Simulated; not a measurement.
# Collinear magnetic orders of 1 ML Fe on Mo(001), 2 substrate layers, part 2 of 2

Wanted: the moments of 1 ML Fe on Mo(001), 2 substrate layers and the energy of each order that was tried.

Plane-wave spin-polarised DFT; first run at LDA; each input names its own settings.

So far, largest site moment (μB): step 4 (order 1, typed as ferro +) 2.23.

### 5. Order 2, typed as antiferro q=(1/2,1/2,0) +−

Level of this step: LDA; plane-wave spin-polarised DFT, collinear, PAW, self-consistent single point; PAW set soft_1.

Wavevectors q are in fractions of the reciprocal vectors of the first cell as typed.

Now an order with opposed moments, at the same cutoff and smearing.

The cell is doubled to 6 atoms to hold this order.

Input file input.yaml:

```yaml
crystal:
  lattice:
    - [6.29366, 0.0, 0.0]
    - [3.14683, 3.14683, 0.0]
    - [0.0, 0.0, 16.961526]
  atoms:
    - { symbol: Mo, position: [0.0, 0.0, 0.42710971] }
    - { symbol: Mo, position: [0.5, 0.0, 0.42710971] }
    - { symbol: Mo, position: [0.0, 0.5, 0.50402927] }
    - { symbol: Mo, position: [0.5, 0.5, 0.50402927] }
    - { symbol: Fe, position: [0.0, 0.0, 0.57432302], spin: 2.8 }
    - { symbol: Fe, position: [0.5, 0.0, 0.57432302], spin: -2.8 }
magnetization:
  spin_polarized: true
kpoints:
  mp_grid: { grid: [7, 14, 1] }
hamiltonian:
  xc: lda
  pseudopotentials: { kind: paw, paw: { folder: soft_1 }, xc_functional: pbe }
scf:
  occupations: { method: fermi_dirac, width: 0.15 }
  lower_state_search: "off"
checkpoint:
  write: ground.run
  compress: false
  write_wavefunctions: false
  write_every: 100000
```

Started as:

```sh
> dft run input.yaml --threads 4 --pin off --max-ram 8192MiB --backend cpu --events-out ev --progress --plain --runs-dir out
```

Numbers of over 12 decimals in the logs are rounded to 6 here.

The program printed:

```text
[...]
Crystal: 6 atoms, lattice volume = 335.924 Å³
Basis set: ecut = 420 eV, 6585 PW (Γ)
Bands: 59, of which v1, the nominal top of the filled ones, is band 44 counted from 1 (43 counted from 0)
Symmetry: 8 space group operations
[...]
k-points: 20 of 98
[...]
Starting moments: Σ|m| = 5.6 μB on 2 of 6 sites
Starting magnetic order: antiferromagnet; a translation exchanges its spin sublattices: spin-degenerate at every k-point
[...]
the translation (0.5, 0, 0) carries every atom to within crystal.symmetry.tolerance of an atom of its element with the starting moment reversed, but both spin channels are solved: the dense FFT box has an odd point count along it
SCF iter   1: F=—  HF=-28212.986338 eV  |F-HF|=—  |Δ(HF+E_count)|=         —  Δρ=7.93e-2 (↑7.93e-2 ↓7.93e-2)  dr2=1.53e2  dr2_m=6.28e0  M=-0.000 μB ∫|m|=2.836 μB  β_m=0.30  ethr=3.10e-3  ⟨swp⟩=9.9  Hψ=12002  notcnv=0
[...]
SCF iter  18: F=-28202.827350 eV  HF=-28202.827350 eV  |F-HF|=2.00e-10  |Δ(HF+E_count)|=   2.54e-9  Δρ=3.27e-7 (↑2.74e-7 ↓3.27e-7)  dr2=5.31e-10  dr2_m=2.08e-10  M=-0.000 μB ∫|m|=5.963 μB  ethr=7.42e-12  ⟨swp⟩=1.1  Hψ=7161  notcnv=0
SCF 1 converged in 18 iterations: F = -28202.827350 eV  dr2 = 5.31e-10
[...]
SCF converged after 18 iterations
Magnetization: -0.0000 μB (44.0000 up, 44.0000 down)
Absolute magnetization: 5.9818 μB (∫|ρ↑−ρ↓|, with the PAW one-centre terms)
[...]
Per-site moments (μB) at R_I (Å): [(0.287761, 1.029997), (-0.287760, 1.029997), (2.7157711954196723e-7, 1.041334), (2.715771197653765e-7, 1.041334), (2.328822, 1.029997), (-2.328825, 1.029997)]
Free energy (F): -28202.827350 eV
[...]
Internal energy: -28202.199758 eV  (E = F + TS)
E sigma→0 (E₀):  -28202.513554 eV
Entropy (-TS):   -0.627592 eV (-104.599 meV/atom)
Fermi energy:    1.911709 eV
[...]
```

The job ended after 30 s (4 threads of Arm Neoverse V1, shared host; peak memory 1 GiB).

Site moment by atom:

| atom | site moment (μB) |
| --- | --- |
| Mo1 | 0.29 |
| Mo2 | -0.29 |
| Mo3 | 0.00 |
| Mo4 | 0.00 |
| Fe5 | 2.33 |
| Fe6 | -2.33 |

The run ends antiferromagnetic, with moments up to 2.33 μB, 18.2 meV an atom below the first run in free energy.

### 6. Start 3: antiferro q=(0,1/2,0) +−

A self-consistent run from these starting moments shows which magnetic state they lead to.

This order needs a doubled cell of 6 atoms.

This run holds the same structure in another cell (a 6.294 → 3.147 Å, b 4.450 → 6.294 Å, γ 45.0 → 90.0°).

input.yaml, the sections that differ from step 5:

```yaml
crystal:
  lattice:
    - [3.14683, 0.0, 0.0]
    - [0.0, 6.29366, 0.0]
    - [0.0, 0.0, 16.961526]
  atoms:
    - { symbol: Mo, position: [0.0, 0.0, 0.42710971] }
    - { symbol: Mo, position: [0.0, 0.5, 0.42710971] }
    - { symbol: Mo, position: [0.5, 0.25, 0.50402927] }
    - { symbol: Mo, position: [0.5, 0.75, 0.50402927] }
    - { symbol: Fe, position: [0.0, 0.0, 0.57432302], spin: 2.8 }
    - { symbol: Fe, position: [0.0, 0.5, 0.57432302], spin: -2.8 }
kpoints:
  mp_grid: { grid: [14, 7, 1] }
# magnetization, hamiltonian, scf, checkpoint: as in step 5
```

The program printed:

```text
[...]
Crystal: 6 atoms, lattice volume = 335.924 Å³
Basis set: ecut = 420 eV, 6551 PW (Γ)
Bands: 59, of which v1, the nominal top of the filled ones, is band 44 counted from 1 (43 counted from 0)
Symmetry: 4 space group operations
[...]
k-points: 32 of 98
[...]
Starting moments: Σ|m| = 5.6 μB on 2 of 6 sites
[...]
Per-site moments (μB) at R_I (Å): [(0.115795, 1.029997), (-0.115795, 1.029997), (3.8988416666779656e-8, 1.041334), (3.898841723883835e-8, 1.041334), (2.266243, 1.029997), (-2.266243, 1.029997)]
Free energy (F): -28202.737762 eV
[...]
Internal energy: -28202.097866 eV  (E = F + TS)
E sigma→0 (E₀):  -28202.417814 eV
Entropy (-TS):   -0.639896 eV (-106.649 meV/atom)
Fermi energy:    1.878258 eV
[...]
[key lines of the parts left out:]
SCF converged after 25 iterations
Magnetization: 0.0000 μB (44.0000 up, 44.0000 down)
```

It took 81 s on 4 threads; peak memory 1.2 GiB; 5.3 min of CPU time.

Site moment by atom:

```csv
atom,site moment (μB)
Mo1,0.12
Mo2,-0.12
Mo3,0.00
Mo4,0.00
Fe5,2.27
Fe6,-2.27
```

The run ends antiferromagnetic, with moments up to 2.27 μB, 3.22 meV an atom below the first run in free energy.

### 7. Energies of the orders

Lowest of the starts tried; no proof of the ground state. Ranking, by row:

| typed order | final state | order kept | energy over the lowest (meV an atom) | energy (meV a magnetic atom) | largest moment (μB) | net moment (μB a cell) | atoms |
| --- | --- | --- | --- | --- | --- | --- | --- |
| antiferro q=(1/2,1/2,0) +- | antiferromagnetic | yes | 0 | 0 | 2.329 | 0 | 6 |
| antiferro q=(0,1/2,0) +- | antiferromagnetic | yes | 14.93 | 44.79 | 2.266 | 0 | 6 |
| ferro + | ferromagnetic | yes | 18.15 | 54.46 | 2.227 | 2.631 | 3 |

### 8. Check by the couplings

Couplings from a run on the lowest state (constrained moments), for some of the shells:

```
 pair  distance (Å)  mean J (meV)  range within the shell (meV)
Fe–Fe          3.15         -5.08                             0
Fe–Fe          4.45          1.37                             0
```

With E = −Σ J e·e over ordered pairs, summed pair by pair out to 6.29 Å, the orders cost (meV a magnetic atom):

```
               typed order  self-consistent  from the couplings
antiferro q=(1/2,1/2,0) +-              0.0                 0.0
  antiferro q=(0,1/2,0) +-             44.8                31.3
                   ferro +             54.5                40.6
```

### 9. Outcome

- lowest state found: antiferromagnetic (typed antiferro q=(1/2,1/2,0) +−)
- largest site moment in that state: 2.33 μB
- net moment a cell in that state: 0 μB
- next state: antiferromagnetic, 44.8 meV a magnetic atom higher

**Reading.** Of the runs that finished, the antiferromagnetic state from the start «antiferro q=(1/2,1/2,0) +−» lies lowest, with moments up to 2.33 μB, 45 meV a magnetic atom below the next, another antiferromagnetic state. The moments on Fe change by no more than 5 % between the orders, so they keep their size. The couplings rank the orders as the self-consistent runs do; the largest miss is 13.9 meV, on an order at 54.5 meV.

What this leaves open: Only free energies at a smearing of 0.15 eV are compared; with states at the Fermi level the differences shift at zero width. Only the starts of this study were tried; further patterns, canted and longer-period orders are not in the ranking. The program's own search for lower states was off in the run that this rests on.

[Logs and program files are shortened in this print: banners, set-up blocks, solver, clock and traceback lines can be left out without a mark of their own.]

[Logs are printed without paths, hosts, clocks, repeated set-up lines and the standing remarks that a program may print on its own settings, such as how far it seeks lower states.]

[Hosts, paths, dates, database ids (printed as entryN), source tags and the programs' standing remarks are cut or masked in the printed files.]

[Where a cell is said to come from a database of computed structures, the database is the Materials Project.]
